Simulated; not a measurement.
## Stack of Ga2S2 under alpha-Ga2S3 ferroelectric layer, shifted by a third of the diagonal in a perpendicular field

Aim: how the stack of Ga2S2 under alpha-Ga2S3 ferroelectric layer, shifted by a third of the diagonal screens a field along its normal, and what the field does to its bands. A positive field points along +c.

Program: an electronic-structure code. Level of theory: plane-wave DFT, PBE-D3(BJ), built-in PAW. Results are calculated unless marked as measured.

This is a report of a sequence of runs, with most program output left out.

## 1. Starting point

The cell holds 9 atoms: 5 S and 4 Ga. Its edges and angles: a = 3.619 Å, b = 3.619 Å, c = 58.243 Å, α = 90.0°, β = 90.0°, γ = 120.0°. Regions: layer 1: Ga2S2, 4 atoms (2 S and 2 Ga); layer 2: alpha-Ga2S3 ferroelectric layer, 5 atoms (3 S and 2 Ga). Vacuum lies along c.

## 2. Relaxing the slab

The starting cell is a guess, so the in-plane lattice and the atoms are relaxed first, with the slab cut off from its images along the normal.

input.yaml

```yaml
crystal:
  lattice:
    - [3.619, 0.0, 0.0]
    - [-1.8095, 3.1341459363, 0.0]
    - [0.0, 0.0, 58.2430370973]
  atoms:
    - { symbol: S, position: [0.3333333333, 0.6666666667, 0.3828783853] }
    - { symbol: Ga, position: [0.0, 0.0, 0.4000371026] }
    - { symbol: Ga, position: [0.0, 0.0, 0.4419305223] }
    - { symbol: S, position: [0.3333333333, 0.6666666667, 0.4590892396] }
    - { symbol: S, position: [0.3333333333, 0.6666666667, 0.5105975425] }
    - { symbol: Ga, position: [0.6666666667, 0.3333333333, 0.529956159] }
    - { symbol: S, position: [0.6666666667, 0.3333333333, 0.5689307749] }
    - { symbol: Ga, position: [0.0, 0.0, 0.5956598218] }
    - { symbol: S, position: [0.3333333333, 0.6666666667, 0.6171216147] }
  periodic: [true, true, false]
kpoints:
  mp_grid: { grid: [12, 12, 1] }
hamiltonian:
  xc: pbe
  dispersion: d3bj
scf:
  occupations: { method: fermi_dirac, width: 0.05 }
  convergence: { dr2_threshold: 1.0e-09 }
relax:
  f_tol: 0.004
  max_steps: 90
  cell: {}
output:
  write_potential: true
  write_density: true
  volumetric_format: npy
```

On the command line:

```console
dft run input.yaml --threads 4 --pin off --max-ram 6144MiB --backend cpu --events-out ev --progress --plain --runs-dir out
```

Run time: 3.3 min. Hardware: 4 threads of Intel Xeon at 2.70GHz, shared host; peak memory 1.4 GiB; 13 min of CPU time.

Step by step:

| step | energy less that of the first step (eV) | largest force component (eV/Å) | volume (Å³) |
| --- | --- | --- | --- |
| 1 | 0.0000 | 1.1924 | 660.62 |
| 2 | -0.2530 | 0.3716 | 661.37 |
| 3 | -0.3153 | 0.2361 | 657.94 |
| 4 | -0.3190 | 0.3311 | 645.58 |
| 5 | -0.3413 | 0.0322 | 652.49 |
| 6 | -0.3414 | 0.0076 | 652.47 |
| 7 | -0.3414 | 0.0007 | 652.44 |
| 8* | -0.3409 | 0.0008 | 652.44 |

Relaxation steps marked * repeat the geometry before them on a plane-wave basis chosen anew for their cell, so energy and pressure can jump there.

The run keeps the 6 symmetry operations that it works with, so distortions that break them were not tested.

| cell as run | before | after | change |
| --- | --- | --- | --- |
| a (Å) | 3.619 | 3.597 | -0.6 % |
| b (Å) | 3.619 | 3.597 | -0.6 % |

The atoms that moved most (Å, along periodic axes as changes of fractional coordinates times the final cell, across vacuum about the mean position):

| atom | dx | dy | dz | length |
| --- | --- | --- | --- | --- |
| S1 | 0.000 | 0.000 | -0.461 | 0.461 |
| S5 | 0.000 | 0.000 | 0.414 | 0.414 |
| Ga2 | 0.000 | 0.000 | -0.371 | 0.371 |
| Ga3 | 0.000 | 0.000 | -0.361 | 0.361 |
| Ga6 | 0.000 | 0.000 | 0.350 | 0.350 |
| S7 | 0.000 | 0.000 | 0.282 | 0.282 |
| S4 | 0.000 | 0.000 | -0.273 | 0.273 |
| Ga8 | 0.000 | 0.000 | 0.261 | 0.261 |

The lattice constant a goes from 3.619 to 3.597 Å.

## 3. Atoms held, field 0, start network

A sawtooth potential applies the field, turning back in the middle of the vacuum. With the dipole correction the typed value is the field outside the slab. The induced dipole is small, so the SCF threshold is tight.

The cell differs from the one that the last finished run ended in (c 58.243 → 32.265 Å).

input.yaml

```yaml
crystal:
  lattice:
    - [3.5965343197, 0.0, 0.0]
    - [-1.7982671599, 3.1146900865, 0.0]
    - [0.0, 0.0, 32.264508168]
  atoms:
    - { symbol: S, position: [0.3333333333, 0.6666666667, 0.27894428] }
    - { symbol: Ga, position: [0.0, 0.0, 0.3127223843] }
    - { symbol: Ga, position: [0.0, 0.0, 0.3886389955] }
    - { symbol: S, position: [0.3333333333, 0.6666666667, 0.4223675825] }
    - { symbol: S, position: [0.3333333333, 0.6666666667, 0.5366395744] }
    - { symbol: Ga, position: [0.6666666667, 0.3333333333, 0.5695876451] }
    - { symbol: S, position: [0.6666666667, 0.3333333333, 0.6378292111] }
    - { symbol: Ga, position: [0.0, 0.0, 0.6854265587] }
    - { symbol: S, position: [0.3333333333, 0.6666666667, 0.72105572] }
kpoints:
  mp_grid: { grid: [18, 18, 1] }
  band_path:
    path: [[0, 0, 0], [0.5, 0, 0], [0.33333333, 0.33333333, 0], [0, 0, 0]]
    npoints: 16
hamiltonian:
  xc: pbe
  dispersion: d3bj
scf:
  occupations: { method: fermi_dirac, width: 0.02585 }
  convergence: { dr2_threshold: 1.0e-10 }
efield:
  axis: 3
  dipole_correction: true
  ramp_position: 0.97
  ramp_width: 0.06
  amplitude: 0
output:
  dos: { projected: true, e_range: [-6, 5] }
  write_potential: true
  write_density: true
  volumetric_format: npy
  elf: true
```

Elapsed: 36 s, on 4 threads; peak memory 1.3 GiB.

This step gave:

| Item | Value |
| --- | --- |
| gap on the k-mesh | 1.582 eV |
| dipole along the normal | -0.08946 e·Å |
| gap along the path | 1.580 eV |
| smallest direct gap along the path | 1.783 eV |
| step between the vacuum levels | 1.445 eV |
| ionisation energy, upper face | 6.786 eV |
| electron affinity, upper face | 5.205 eV |
| ionisation energy, lower face | 5.341 eV |
| gap, the smaller of path and mesh | 1.580 eV |

Running mean over a fixed 2.5 Å (it still follows the layers) of the planar mean; the ramp of the sawtooth is left out. Table of electron's electrostatic potential energy less the Fermi level by z:

| z (Å) | electron's electrostatic potential energy less the Fermi level (eV) |
| --- | --- |
| 4 | 4.54 |
| 5 | 4.54 |
| 6 | 4.52 |
| 7 | 3.99 |
| 8 | 0.0301 |
| 9 | -4.67 |
| 10 | -5.48 |
| 11 | -2.90 |
| 12 | -3.59 |
| 13 | -6.11 |
| 14 | -3.20 |
| 15 | 1.59 |
| 16 | 1.34 |
| 17 | -3.54 |
| 18 | -6.04 |
| 19 | -3.40 |
| 20 | -2.32 |
| 21 | -3.69 |
| 22 | -5.09 |
| 23 | -4.09 |
| 24 | 0.191 |
| 25 | 4.78 |
| 26 | 5.94 |
| 27 | 5.99 |
| 28 | 5.99 |

The density of states has structure finer than the step of the table below, so its rows give means over 0.25 eV, whole bins alone (the curve runs from -6 to 2.77 eV). Peaks (eV: height): -5.060: 17.2, -5.010: 15.6, -4.900: 11.2, -3.820: 10.7, -3.570: 14.7, -3.110: 9.64, -1.700: 19.5.

The density of states by energy, zero at the Fermi level of the run, which the smearing sets inside the gap; means over each step:

energy (eV), density of states (states/eV a cell) and a bar:
```
    -5.75        1.3 ####
    -5.50        1.8 #####
    -5.25        3.1 #########
    -5.00        9.8 ##############################
    -4.75        4.9 ###############
    -4.50        5.8 ##################
    -4.25        6.2 ###################
    -4.00        6.6 ####################
    -3.75        7.9 ########################
    -3.50        7.0 ######################
    -3.25        6.2 ###################
    -3.00        6.6 ####################
    -2.75        6.3 ###################
    -2.50        3.9 ############
    -2.25        3.2 ##########
    -2.00        3.5 ###########
    -1.75        7.0 #####################
    -1.50        2.1 ######
    -1.25        5.1 ################
    -1.00        3.0 #########
    -0.75        0.5 #
    -0.50        0.0 
    -0.25        0.0 
     0.00        0.0 
     0.25        0.0 
     0.50        0.0 
     0.75        0.3 #
     1.00        1.8 ######
     1.25        4.3 #############
     1.50        4.3 #############
     1.75        6.4 ####################
     2.00        7.0 ######################
     2.25        3.4 ##########
     2.50        3.3 ##########
```

Projected DOS per atom over height of the atomic layer and energy from the Fermi level. Layers: S Ga Ga S S Ga S Ga S from below.

Ten even steps from '_' (0.00 states/eV) to '@' (2.27 states/eV), each cell a mean:
```
________..--..::..
..::::..::--......
::----::::==..--::
::----::....__..__
..::::..__________
__________________
__________________
__________________
__________________
____________**__==
____________**__%%
::____::..__==__@@
..____....__--__==
--....--::__--..--
==....==**__==..--
**....**++..::..::
%%....%%**........
==....++++..--..::
::....::++::::....
++----++==::++::::
..____....________
__________________
```
Columns: height of the atomic layer (Å) from 9 to 23.3 (not evenly spaced); rows upwards: energy from the Fermi level (eV) from -5.96 to 2.77.

The electronic bands at the labelled points (eV, zero at the Fermi level of the run, which the smearing sets inside the gap):

| point | band 38 | band 39 | band 40 | band 41 | band 42 | band 43 | band 44 | band 45 |
| --- | --- | --- | --- | --- | --- | --- | --- | --- |
| Γ | -1.10 | -1.10 | -0.99 | -0.99 | 0.79 | 1.11 | 1.91 | 2.34 |
| halfway | -2.25 | -1.80 | -1.67 | -0.86 | 1.48 | 1.73 | 1.83 | 2.39 |
| M | -2.89 | -2.88 | -1.66 | -1.08 | 0.78 | 1.02 | 1.07 | 1.42 |
| halfway | -3.14 | -2.89 | -2.14 | -1.28 | 1.26 | 1.65 | 1.76 | 2.15 |
| K | -3.08 | -3.06 | -2.74 | -1.22 | 1.02 | 1.69 | 2.17 | 2.46 |
| halfway | -2.00 | -1.86 | -1.66 | -1.38 | 2.02 | 2.17 | 2.27 | 2.78 |
| Γ | -1.10 | -1.10 | -0.99 | -0.99 | 0.79 | 1.11 | 1.91 | 2.34 |

Valence density in the ca plane at fractional y = 0.333, with atoms of Ga and S within 0.2 Å of it. It is the smooth field of the valence electrons, not physical close to the nuclei.

Ten even steps from '0' (0.00 e/Å³) to '9' (0.55 e/Å³), each cell a mean:
```
00000000000000000001233221111122322100000123
00000000000000000000111100000011110000000013
00000000000000000000000000000000000000000013
00000000000000000000000000000000000000000013
00000000000000000001111111000111211000000013
00000000000000000012344321111234443100000134
00000000000000000014788643222357886310001246
00000000000000000024899753222468997310001257
00000000000000000013566532112235664210000235
```
Columns run along c (16.0 Å, from fractional 0.05 to 0.54 of the cell), rows up along a (3.6 Å).

ELF in the ca plane at fractional y = 0.333, with atoms of Ga and S within 0.2 Å of it. It is the smooth field of the valence electrons, not physical close to the nuclei.

Values, 5 rows by 16 columns, each cell a mean:
```
0.00 0.00 0.00 0.00 0.00 0.01 0.11 0.25 0.20 0.13 0.13 0.22 0.24 0.07 0.05 0.28
0.00 0.00 0.00 0.00 0.00 0.00 0.01 0.02 0.03 0.03 0.03 0.03 0.02 0.01 0.01 0.11
0.00 0.00 0.00 0.00 0.00 0.01 0.09 0.23 0.18 0.12 0.12 0.20 0.22 0.06 0.05 0.26
0.00 0.00 0.00 0.00 0.00 0.07 0.45 0.72 0.43 0.33 0.31 0.49 0.71 0.28 0.22 0.66
0.00 0.00 0.00 0.00 0.00 0.08 0.47 0.74 0.44 0.33 0.31 0.49 0.73 0.30 0.22 0.68
```
Columns run along c (16.0 Å, from fractional 0.05 to 0.54 of the cell), rows up along a (3.6 Å).

Electrostatic potential energy in the ca plane at fractional y = 0.333, with atoms of Ga and S within 0.2 Å of it. With pseudopotentials it is smooth inside the atoms' cores, unlike the true potential.

Values in eV, 5 rows by 16 columns, each cell a mean:
```
 6.4  6.3  6.3  6.3  6.2  6.1  5.4  3.4  1.9  2.8  2.5  1.9  3.4  5.1  5.1  2.0
 6.4  6.3  6.3  6.3  6.2  6.1  5.6  4.5  3.4  3.4  3.3  3.3  4.4  5.2  5.1  1.1
 6.4  6.3  6.3  6.3  6.2  6.1  5.4  3.5  2.1  2.8  2.6  2.0  3.5  5.1  5.1  2.0
 6.4  6.3  6.3  6.3  6.2  6.1  4.8 -0.3 -2.2  0.9  0.3 -2.3  0.1  4.8  5.0  0.6
 6.4  6.3  6.3  6.3  6.2  6.1  4.8 -0.5 -2.4  0.8  0.1 -2.5 -0.1  4.8  5.0  0.5
```
Columns run along c (16.0 Å, from fractional 0.05 to 0.54 of the cell; values clipped at the 3rd and 97th percentile), rows up along a (3.6 Å).

The gap is 1.58 eV, with the valence edge 6.79 eV and the conduction edge 5.21 eV under the upper vacuum level.

## 4. Atoms held, field 0.1 V/Å

Edit input.yaml of step 3 so:

```diff
@@ -29,7 +29,6 @@
   dipole_correction: true
-  ramp_position: 0.97
-  ramp_width: 0.06
-  amplitude: 0
+  ramp_position: 0.9613
+  ramp_width: 0.0775
+  amplitude: 0.1
 output:
-  dos: { projected: true, e_range: [-6, 5] }
   write_potential: true
@@ -37,2 +36 @@
   volumetric_format: npy
-  elf: true
```

The job ended after 42 s (4 threads; peak memory 1.1 GiB; 2.7 min of CPU time).

The dipole is -0.00355 e·Å, 0.0859 e·Å from its value without field, and the gap 1.376 eV.

## 5. Atoms held, field -0.1 V/Å

Edit input.yaml of step 4 so:

```diff
@@ -31,3 +31,3 @@
   ramp_width: 0.0775
-  amplitude: 0.1
+  amplitude: -0.1
 output:
```

The job ended after 39 s (4 threads; peak memory 1.1 GiB).

The dipole is -0.175 e·Å, -0.0858 e·Å from its value without field, and the gap 1.729 eV.

## 6. Response, atoms held

This step: plane-wave DFT, PBE-D3(BJ), built-in PAW; response to a field along the normal, atoms held.

The dipoles give the slope, and the difference of two potentials shows where the field is screened.

This step gave:

- equivalent conductor thickness p/(ε₀AE): 13.87 Å
- distance between the outer atoms: 14.26 Å

Table of dipole of the cell by applied field:

| applied field (V/Å) | dipole of the cell (e·Å) |
| --- | --- |
| -0.1000 | -0.175 |
| 0.0000 | -0.0895 |
| 0.1000 | -0.00355 |

Local field over the applied field, running mean. From the potentials at -0.1 and 0.1 V/Å; running mean over 2.8 Å. Local field over applied field against z:

| z (Å) | local field over applied field |
| --- | --- |
| 4.5 | 0.999 |
| 5.0 | 0.996 |
| 5.5 | 0.988 |
| 6.0 | 0.966 |
| 6.5 | 0.913 |
| 7.0 | 0.808 |
| 7.5 | 0.661 |
| 8.0 | 0.497 |
| 8.5 | 0.336 |
| 9.0 | 0.207 |
| 9.5 | 0.128 |
| 10.0 | 0.0919 |
| 10.5 | 0.0911 |
| 11.0 | 0.109 |
| 11.5 | 0.112 |
| 12.0 | 0.0930 |
| 12.5 | 0.0847 |
| 13.0 | 0.107 |
| 13.5 | 0.172 |
| 14.0 | 0.276 |
| 14.5 | 0.400 |
| 15.0 | 0.493 |
| 15.5 | 0.524 |
| 16.0 | 0.488 |
| 16.5 | 0.389 |
| 17.0 | 0.269 |
| 17.5 | 0.178 |
| 18.0 | 0.129 |
| 18.5 | 0.110 |
| 19.0 | 0.106 |
| 19.5 | 0.0982 |
| 20.0 | 0.0872 |
| 20.5 | 0.0781 |
| 21.0 | 0.0703 |
| 21.5 | 0.0630 |
| 22.0 | 0.0707 |
| 22.5 | 0.105 |
| 23.0 | 0.166 |
| 23.5 | 0.270 |
| 24.0 | 0.417 |
| 24.5 | 0.582 |
| 25.0 | 0.739 |
| 25.5 | 0.869 |
| 26.0 | 0.947 |
| 26.5 | 0.981 |
| 27.0 | 0.994 |
| 27.5 | 0.998 |
| 28.0 | 0.999 |

Electrons, planar mean, per unit field. Induced electron density against z:

| z (Å) | induced electron density (e/Å³ per V/Å) |
| --- | --- |
| 4.5 | 4.1e-6 |
| 5.0 | 1.3e-5 |
| 5.5 | 4.1e-5 |
| 6.0 | 1.3e-4 |
| 6.5 | 3.6e-4 |
| 7.0 | 9.6e-4 |
| 7.5 | 0.00223 |
| 8.0 | 0.00356 |
| 8.5 | 0.00235 |
| 9.0 | 9.3e-4 |
| 9.5 | 1.7e-4 |
| 10.0 | -0.00116 |
| 10.5 | -1.5e-4 |
| 11.0 | 7.5e-4 |
| 11.5 | -4.7e-4 |
| 12.0 | -3.4e-4 |
| 12.5 | 0.00129 |
| 13.0 | 1.4e-4 |
| 13.5 | -7.4e-4 |
| 14.0 | -0.00173 |
| 14.5 | -0.00344 |
| 15.0 | -0.00206 |
| 15.5 | 1.3e-4 |
| 16.0 | 0.00231 |
| 16.5 | 0.00331 |
| 17.0 | 0.00143 |
| 17.5 | 7.6e-4 |
| 18.0 | -5.2e-4 |
| 18.5 | -0.00162 |
| 19.0 | 4.5e-4 |
| 19.5 | 0.00107 |
| 20.0 | 2.1e-4 |
| 20.5 | 9.5e-4 |
| 21.0 | -0.00111 |
| 21.5 | -0.00117 |
| 22.0 | 9.8e-4 |
| 22.5 | 7.9e-4 |
| 23.0 | -8.6e-4 |
| 23.5 | -0.00123 |
| 24.0 | -0.00334 |
| 24.5 | -0.00308 |
| 25.0 | -0.00152 |
| 25.5 | -5.9e-4 |
| 26.0 | -2.0e-4 |
| 26.5 | -6.5e-5 |
| 27.0 | -1.9e-5 |
| 27.5 | -5.4e-6 |
| 28.0 | -1.5e-6 |

The smaller of the gaps on the path and on the k-mesh, counted as 0 under 0.03 eV. Table of gap by applied field:

| applied field (V/Å) | gap (eV) |
| --- | --- |
| -0.1000 | 1.73 |
| 0.0000 | 1.58 |
| 0.1000 | 1.38 |

By hand: between -0.1 and 0.1 V/Å the dipole changes by 0.1718 e·Å, a slope of 0.8588 e·Å²/V. A perfect conductor of thickness t has p = ε₀AEt, so t = 180.95 × 0.8588 / 11.202 = 13.87 Å (e/ε₀ = 180.95 V·Å, A in Å²).

The induced dipole is that of a conductor 13.87 Å thick.

## 7. Results

| Item | Value |
| --- | --- |
| gap without field | 1.58 eV |
| ionisation energy, upper face | 6.79 eV |
| electron affinity, upper face | 5.21 eV |
| step between the vacuum levels | 1.45 eV |
| equivalent conductor thickness, atoms held | 13.9 Å |

The induced dipole equals that of a perfect conductor 13.87 Å thick, while the outer atoms lie 14.26 Å apart; an out-of-plane ε follows only once a thickness t is chosen, by 1 − 1/ε = 13.87 Å / t. The two faces differ: the vacuum level above lies 1.45 eV higher than the one below. The gap goes from 1.58 eV to 1.73 eV at -0.1 V/Å. With the field reversed the gap is 1.38 eV at 0.1 V/Å. Semilocal functionals give gaps that are too small, and excitons are not included. Spin-orbit coupling is left out.

[Logs are printed without paths, hosts, clocks, repeated set-up lines and the standing remarks that a program may print on its own settings, such as how far it seeks lower states.]

[Hosts, paths, dates, database ids (printed as entryN), source tags and the programs' standing remarks are cut or masked in the printed files.]

[Maps of the electrostatic potential energy from the program leave out the sawtooth potential of an applied field or a dipole correction, so their vacuum need not be flat; planar profiles and work functions include it.]
